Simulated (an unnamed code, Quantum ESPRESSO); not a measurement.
# Band edges of 2H-ZrCl2, 1 layer under strain, part 2 of 2

Aim: band edges, gap and stiffness of 2H-ZrCl2, 1 layer under biaxial strain.

Quantum ESPRESSO 7.5; plane-wave DFT, PBE, GBRV ultrasoft pseudopotentials; geometry by the unnamed code with PAW datasets.

So far: The structure; Geometry from the unnamed code.

**3. The script**

Under ESM bc1 levels count from the vacuum, or from the mean of the two vacuum levels where the sheet has a dipole, so band edges at unlike strains can be compared.

Level of this step: plane-wave DFT, PBE, GBRV ultrasoft pseudopotentials (Quantum ESPRESSO 7.5).

The input, run.py:

```python
import json
import numpy as np
from ase import Atoms
from ase.calculators.espresso import Espresso, EspressoProfile

profile = EspressoProfile(command='mpirun -n 2 pw.x -nk 2', pseudo_dir='../pseudo')
pseudopotentials = {'Cl': 'cl_pbe_v1.4.uspp.F.UPF', 'Zr': 'zr_pbe_v1.uspp.F.UPF'}
system = {'ecutwfc': 40, 'ecutrho': 200, 'occupations': 'smearing', 'smearing': 'fd', 'degauss': 0.002}


def calculator(name, kpts, **extra):
    data = dict(control=dict(tprnfor=True, verbosity='high', disk_io='none'),
                system=system | extra,
                electrons=dict(conv_thr=1e-09, mixing_beta=0.4, mixing_mode='plain',
                               electron_maxstep=100))
    return Espresso(profile=profile, directory=name, pseudopotentials=pseudopotentials, kpts=kpts, input_data=data)


def centre(atoms):
    z = atoms.positions[:, 2]
    atoms.positions[:, 2] -= (z.max() + z.min()) / 2  # ESM wants the slab about z = 0
    return atoms

sheet = Atoms(
    ['Cl', 'Zr', 'Cl'],
    scaled_positions=[
        [0.3333333333, 0.6666666667, 0.4075095699],
        [0.0000000000, 0.0000000000, 0.4999998935],
        [0.3333333333, 0.6666666667, 0.5924905366]],
    cell=[
        [3.412640864231, 0.000000000000, 0.000000000000],
        [-1.706320432116, 2.955433682417, 0.000000000000],
        [0.000000000000, 0.000000000000, 18.508453459900]],
    pbc=True)

rows = []
for strain in [-0.03, -0.015, 0.0, 0.015, 0.03]:
    atoms = sheet.copy()
    atoms.set_cell(sheet.cell.array * [[1 + strain], [1 + strain], [1]], scale_atoms=True)
    atoms = centre(atoms)
    atoms.calc = calculator(f's{strain:+.3f}', (12, 12, 1), assume_isolated='esm', esm_bc='bc1', nbnd=17)
    energy = atoms.get_potential_energy()
    levels = np.array([atoms.calc.get_eigenvalues(kpt=i) for i in range(len(atoms.calc.get_ibz_k_points()))])
    top, bottom = levels[:, 12].max(), levels[:, 13].min()
    direct = (levels[:, 13] - levels[:, 12]).min()
    rows.append([strain, energy, top, bottom, direct])
    print(f'strain {strain:+.3f}: E = {energy:.5f} eV, valence top {top:.3f}, conduction bottom {bottom:.3f}, '
          f'gap {bottom - top:.3f}, least direct gap {direct:.3f} eV')

x, energy, top, bottom, direct = np.array(rows).T
area = np.linalg.norm(np.cross(*sheet.cell[:2]))
stiffness = np.polyfit(x, energy, 2)[0] / area * 16.0218  # C11 + C12, heights clamped
print(f'valence and conduction edges move by {np.polyfit(x, top, 1)[0]:.2f} and {np.polyfit(x, bottom, 1)[0]:.2f} eV per unit biaxial strain')
print(f'C11 + C12 with clamped heights: {stiffness:.1f} N/m')
json.dump(dict(rows=rows, stiffness=stiffness), open('result.json', 'w'))
```

Started as:

```bash
$ OMP_NUM_THREADS=1 python run.py
```

The program printed:

```text
strain -0.030: E = -2259.91114 eV, valence top -3.917, conduction bottom -2.957, gap 0.961, least direct gap 1.711 eV
strain -0.015: E = -2259.96828 eV, valence top -3.980, conduction bottom -2.986, gap 0.994, least direct gap 1.646 eV
strain +0.000: E = -2259.98605 eV, valence top -4.040, conduction bottom -3.018, gap 1.022, least direct gap 1.585 eV
strain +0.015: E = -2259.96885 eV, valence top -4.100, conduction bottom -3.054, gap 1.046, least direct gap 1.525 eV
strain +0.030: E = -2259.92068 eV, valence top -4.159, conduction bottom -3.094, gap 1.064, least direct gap 1.432 eV
valence and conduction edges move by -4.02 and -2.29 eV per unit biaxial strain
C11 + C12 with clamped heights: 123.9 N/m
```

The input that ASE wrote for the first run, and its log:

```
&CONTROL
   verbosity        = 'high'
   tprnfor          = .true.
   disk_io          = 'none'
   pseudo_dir       = '../pseudo'
/
&SYSTEM
   nbnd             = 17
   ecutwfc          = 40
   ecutrho          = 200
   occupations      = 'smearing'
   degauss          = 0.002
   smearing         = 'fd'
   assume_isolated  = 'esm'
   esm_bc           = 'bc1'
   ntyp             = 2
   nat              = 3
   ibrav            = 0
/
&ELECTRONS
   electron_maxstep = 100
   conv_thr         = 1e-09
   mixing_mode      = 'plain'
   mixing_beta      = 0.4
/
&IONS
/
&CELL
/
&FCP
/
&RISM
/
ATOMIC_SPECIES
Cl 35.45 cl_pbe_v1.4.uspp.F.UPF
Zr 91.224 zr_pbe_v1.uspp.F.UPF

K_POINTS automatic
12 12 1  0 0 0

CELL_PARAMETERS angstrom
3.31026163830407 0.00000000000000 0.00000000000000
-1.65513081915252 2.86677067194449 0.00000000000000
0.00000000000000 0.00000000000000 18.50845345990000

ATOMIC_POSITIONS angstrom
Cl -0.0000000002 1.9111804481 -1.7118558066  
Zr 0.0000000000 0.0000000000 -0.0000029567  
Cl -0.0000000002 1.9111804481 1.7118558066
```

```text
Program PWSCF v.7.5 starts
[citation notice left out]

     Parallel version (MPI & OpenMP), running on       2 processor cores
     Number of MPI processes:                 2
     Threads/MPI process:                     1

     MPI processes distributed on     1 nodes
[... 1 line left out ...]

Warning: card &CELL ignored
Warning: card &FCP ignored
Warning: card &RISM ignored

     Current dimensions of program PWSCF are:
     Max number of different atomic species (ntypx) = 10
     Max number of k-points (npk) =  40000
     Max angular momentum in pseudopotentials (lmaxx) =  4
     Message from routine setup:
     using ibrav=0 with symmetry is DISCOURAGED, use correct ibrav instead

     K-points division:     npool     =       2
     Subspace diagonalization in iterative solution of the eigenvalue problem:
     a serial algorithm will be used

     G-vector sticks info
     --------------------
     sticks:   dense  smooth     PW     G-vecs:    dense   smooth      PW
     Sum         547     433    127                56623    40617    6719

     Using Slab Decomposition

     bravais-lattice index     =            0
     lattice parameter (alat)  =       6.2555  a.u.
     unit-cell volume          =    1185.2829 (a.u.)^3
     number of atoms/cell      =            3
     number of atomic types    =            2
     number of electrons       =        26.00
     number of Kohn-Sham states=           17
     kinetic-energy cutoff     =      40.0000  Ry
     charge density cutoff     =     200.0000  Ry
     scf convergence threshold =      1.0E-09
     mixing beta               =       0.4000
     number of iterations used =            8  plain     mixing
     Exchange-correlation= SLA  PW   PBE  PBE
                           (   1   4   3   4   0   0   0)

     Effective Screening Medium Method
     =================================
     Boundary Conditions: Vacuum-Slab-Vacuum
     total charge in unit cell        =   0.0000
     grid points for fit at edges     =        4

[... 10 lines left out ...]
     PseudoPot. # 1 for Cl read from file:
     ../pseudo/cl_pbe_v1.4.uspp.F.UPF
     Pseudo is Ultrasoft + core correction, Zval =  7.0
     Generated by new atomic code, or converted to UPF format
     Using radial grid of  909 points,  6 beta functions with:
                l(1) =   0
                l(2) =   0
                l(3) =   1
                l(4) =   1
                l(5) =   2
                l(6) =   2
     Q(r) pseudized with  8 coefficients,  rinner =    1.300   1.300   1.300
                                                       1.300   1.300

     PseudoPot. # 2 for Zr read from file:
     ../pseudo/zr_pbe_v1.uspp.F.UPF
     Pseudo is Ultrasoft + core correction, Zval = 12.0
     Generated by new atomic code, or converted to UPF format
     Using radial grid of  887 points,  6 beta functions with:
                l(1) =   0
[... 558 lines left out ...]

          k = 0.0000 0.0000 0.0000 (  5099 PWs)   bands (ev):

   -53.3965 -31.7498 -31.1527 -31.1527 -21.9365 -21.2580 -11.2778  -9.2233
    -8.4028  -8.4028  -8.1541  -8.1541  -4.6860  -2.6936  -2.6935  -1.7355
    -1.7355

     occupation numbers
     1.0000   1.0000   1.0000   1.0000   1.0000   1.0000   1.0000   1.0000
     1.0000   1.0000   1.0000   1.0000   1.0000   0.0000   0.0000   0.0000
     0.0000

[... 144 lines left out ...]

     the Fermi energy is    -3.4620 ev

!    total energy              =    -166.10041985 Ry
     estimated scf accuracy    <          1.8E-10 Ry
     smearing contrib. (-TS)   =      -0.00000000 Ry
     internal energy E=F+TS    =    -166.10041985 Ry

     The total energy is F=E-TS. E is the sum of the following terms:
     one-electron contribution =     717.65840747 Ry
     hartree contribution      =    -361.29894205 Ry
     xc contribution           =     -36.87652145 Ry
     ewald contribution        =    -485.58336383 Ry

     convergence has been achieved in  23 iterations

     negative rho (up, down):  9.026E-02 0.000E+00

     Forces acting on atoms (cartesian axes, Ry/au):

     atom    1 type  1   force =    -0.00000000    0.00000000   -0.01567442
     atom    2 type  2   force =     0.00000000    0.00000000    0.00000000
     atom    3 type  1   force =     0.00000000    0.00000000    0.01567442
     The non-local contrib.  to forces
     atom    1 type  1   force =    -0.00000000    0.00000000    0.20230089
     atom    2 type  2   force =     0.00000000    0.00000000    0.00000000
     atom    3 type  1   force =     0.00000000    0.00000000   -0.20230089
     The ionic contribution  to forces
     atom    1 type  1   force =     0.00000000   -0.00000000  -47.40862150
     atom    2 type  2   force =    -0.00000000    0.00000000   -0.00002366
     atom    3 type  1   force =     0.00000000   -0.00000000   47.40864516
     The local contribution  to forces
     atom    1 type  1   force =     0.00000000   -0.00000000   47.19411572
     atom    2 type  2   force =    -0.00000000   -0.00000000    0.00039003
     atom    3 type  1   force =     0.00000000   -0.00000000  -47.19411390
     The core correction contribution to forces
     atom    1 type  1   force =    -0.00000000    0.00000000   -0.00347830
     atom    2 type  2   force =     0.00000000   -0.00000000   -0.00001014
     atom    3 type  1   force =    -0.00000000    0.00000000    0.00347830
     The Hubbard contrib.    to forces
     atom    1 type  1   force =     0.00000000    0.00000000    0.00000000
     atom    2 type  2   force =     0.00000000    0.00000000    0.00000000
     atom    3 type  1   force =     0.00000000    0.00000000    0.00000000
     The SCF correction term to forces
     atom    1 type  1   force =    -0.00000000   -0.00000000    0.00002152
     atom    2 type  2   force =    -0.00000000   -0.00000000    0.00000000
     atom    3 type  1   force =    -0.00000000   -0.00000000   -0.00002152

     Total force =     0.022167     Total SCF correction =     0.000030
     Message from routine punch:
     Nothing written, as per user request (disk_io='none')

[... 1 line left out ...]

[... 1 line left out ...]

[... 1 line left out ...]

[... 3 lines left out ...]

[... 1 line left out ...]

[... 2 lines left out ...]

[... 1 line left out ...]

[... 1 line left out ...]

=------------------------------------------------------------------------------=
   JOB DONE.
=------------------------------------------------------------------------------=
```

This step gave:

| Quantity | Value |
| --- | --- |
| biaxial stiffness | 123.9 N/m |

The band edge from the vacuum level by biaxial strain:

| biaxial strain (%) | valence top (eV) | conduction bottom (eV) |
| --- | --- | --- |
| -3.00 | -3.92 | -2.96 |
| -1.50 | -3.98 | -2.99 |
| 0.00 | -4.04 | -3.02 |
| 1.50 | -4.10 | -3.05 |
| 3.00 | -4.16 | -3.09 |

Gap against biaxial strain:

| biaxial strain (%) | on the mesh (eV) | least direct (eV) |
| --- | --- | --- |
| -3.00 | 0.961 | 1.71 |
| -1.50 | 0.994 | 1.65 |
| 0.00 | 1.02 | 1.58 |
| 1.50 | 1.05 | 1.52 |
| 3.00 | 1.06 | 1.43 |

Table of energy over the lowest by biaxial strain:

| biaxial strain (%) | energy over the lowest (meV) |
| --- | --- |
| -3.00 | 74.9 |
| -1.50 | 17.8 |
| 0.00 | 0 |
| 1.50 | 17.2 |
| 3.00 | 65.4 |

**4. The script: LDA, GBRV ultrasoft**

Level of this step: plane-wave DFT, LDA, GBRV ultrasoft pseudopotentials (Quantum ESPRESSO 7.5).

run.py is the input of step 3 with these lines changed:

```diff
@@ -6,3 +6,3 @@
 profile = EspressoProfile(command='mpirun -n 2 pw.x -nk 2', pseudo_dir='../pseudo')
-pseudopotentials = {'Cl': 'cl_pbe_v1.4.uspp.F.UPF', 'Zr': 'zr_pbe_v1.uspp.F.UPF'}
+pseudopotentials = {'Cl': 'cl_lda_v1.4.uspp.F.UPF', 'Zr': 'zr_lda_v1.uspp.F.UPF'}
 system = {'ecutwfc': 40, 'ecutrho': 200, 'occupations': 'smearing', 'smearing': 'fd', 'degauss': 0.002}
```

Started as:

```bash
$ OMP_NUM_THREADS=1 python run.py
```

The program printed:

```text
strain -0.030: E = -2262.12762 eV, valence top -4.153, conduction bottom -3.225, gap 0.928, least direct gap 1.693 eV
strain -0.015: E = -2262.11017 eV, valence top -4.211, conduction bottom -3.249, gap 0.963, least direct gap 1.628 eV
strain +0.000: E = -2262.05643 eV, valence top -4.270, conduction bottom -3.277, gap 0.993, least direct gap 1.566 eV
strain +0.015: E = -2261.97035 eV, valence top -4.326, conduction bottom -3.309, gap 1.018, least direct gap 1.509 eV
strain +0.030: E = -2261.85592 eV, valence top -4.382, conduction bottom -3.345, gap 1.038, least direct gap 1.415 eV
valence and conduction edges move by -3.83 and -2.00 eV per unit biaxial strain
C11 + C12 with clamped heights: 114.1 N/m
```

Numbers from this step:

* biaxial stiffness: 114.1 N/m

Band edge from the vacuum level against biaxial strain:

| biaxial strain (%) | valence top (eV) | conduction bottom (eV) |
| --- | --- | --- |
| -3.00 | -4.15 | -3.22 |
| -1.50 | -4.21 | -3.25 |
| 0.00 | -4.27 | -3.28 |
| 1.50 | -4.33 | -3.31 |
| 3.00 | -4.38 | -3.34 |

The gap by biaxial strain:

| biaxial strain (%) | on the mesh (eV) | least direct (eV) |
| --- | --- | --- |
| -3.00 | 0.928 | 1.69 |
| -1.50 | 0.963 | 1.63 |
| 0.00 | 0.993 | 1.57 |
| 1.50 | 1.02 | 1.51 |
| 3.00 | 1.04 | 1.41 |

The energy over the lowest by biaxial strain:

| biaxial strain (%) | energy over the lowest (meV) |
| --- | --- |
| -3.00 | 0 |
| -1.50 | 17.4 |
| 0.00 | 71.2 |
| 1.50 | 157 |
| 3.00 | 272 |

**5. Worked from the printed numbers**

Under equal strain ε in the plane, E = A (C11 + C12) ε². From the points at ±1.5 %: d²E/dε² = (17.77 + 17.20 − 2 × 0.00) meV / 0.015² = 155 eV, and 155/(2 × 10.086 Å²) × 16.02 = 123 N/m.

**6. Summary of results**

```
C11 + C12, heights clamped, PBE, GBRV ultrasoft                             : 124 N/m
gap on the mesh at zero strain, PBE, GBRV ultrasoft                         : 1.02 eV
valence top below the vacuum at zero strain, PBE, GBRV ultrasoft            : 4.04 eV
shift of the valence top per unit biaxial strain, PBE, GBRV ultrasoft       : -4.0 eV
shift of the conduction bottom per unit biaxial strain, PBE, GBRV ultrasoft : -2.3 eV
C11 + C12, heights clamped, LDA, GBRV ultrasoft                             : 114 N/m
gap on the mesh at zero strain, LDA, GBRV ultrasoft                         : 0.99 eV
valence top below the vacuum at zero strain, LDA, GBRV ultrasoft            : 4.27 eV
shift of the valence top per unit biaxial strain, LDA, GBRV ultrasoft       : -3.8 eV
shift of the conduction bottom per unit biaxial strain, LDA, GBRV ultrasoft : -2.0 eV
```

In words: The sheet's biaxial stiffness comes to 124 N/m and its gap at zero strain to 1.02 eV (PBE, GBRV ultrasoft). From −3 % to +3 % the gap on the mesh goes from 0.96 to 1.06 eV; it is indirect at every strain. Heights are clamped under strain, which makes a sheet with several atomic planes too stiff. Zero strain is the PBE cell; under LDA the energy is lowest at or beyond the end of the range, so its stiffness is taken away from its own minimum. Semilocal gaps are too small. Spin-orbit coupling is left out; depending on the atoms that carry the levels of interest, it can split and shift them by tens to hundreds of meV.

[Logs are printed without paths, hosts, clocks, repeated set-up lines and the standing remarks that a program may print on its own settings, such as how far it seeks lower states.]

[Hosts, paths, dates, database ids (printed as entryN), source tags and the programs' standing remarks are cut or masked in the printed files.]

[Maps of the electrostatic potential energy from the unnamed code leave out the sawtooth potential of an applied field or a dipole correction, so their vacuum need not be flat; planar profiles and work functions include it.]
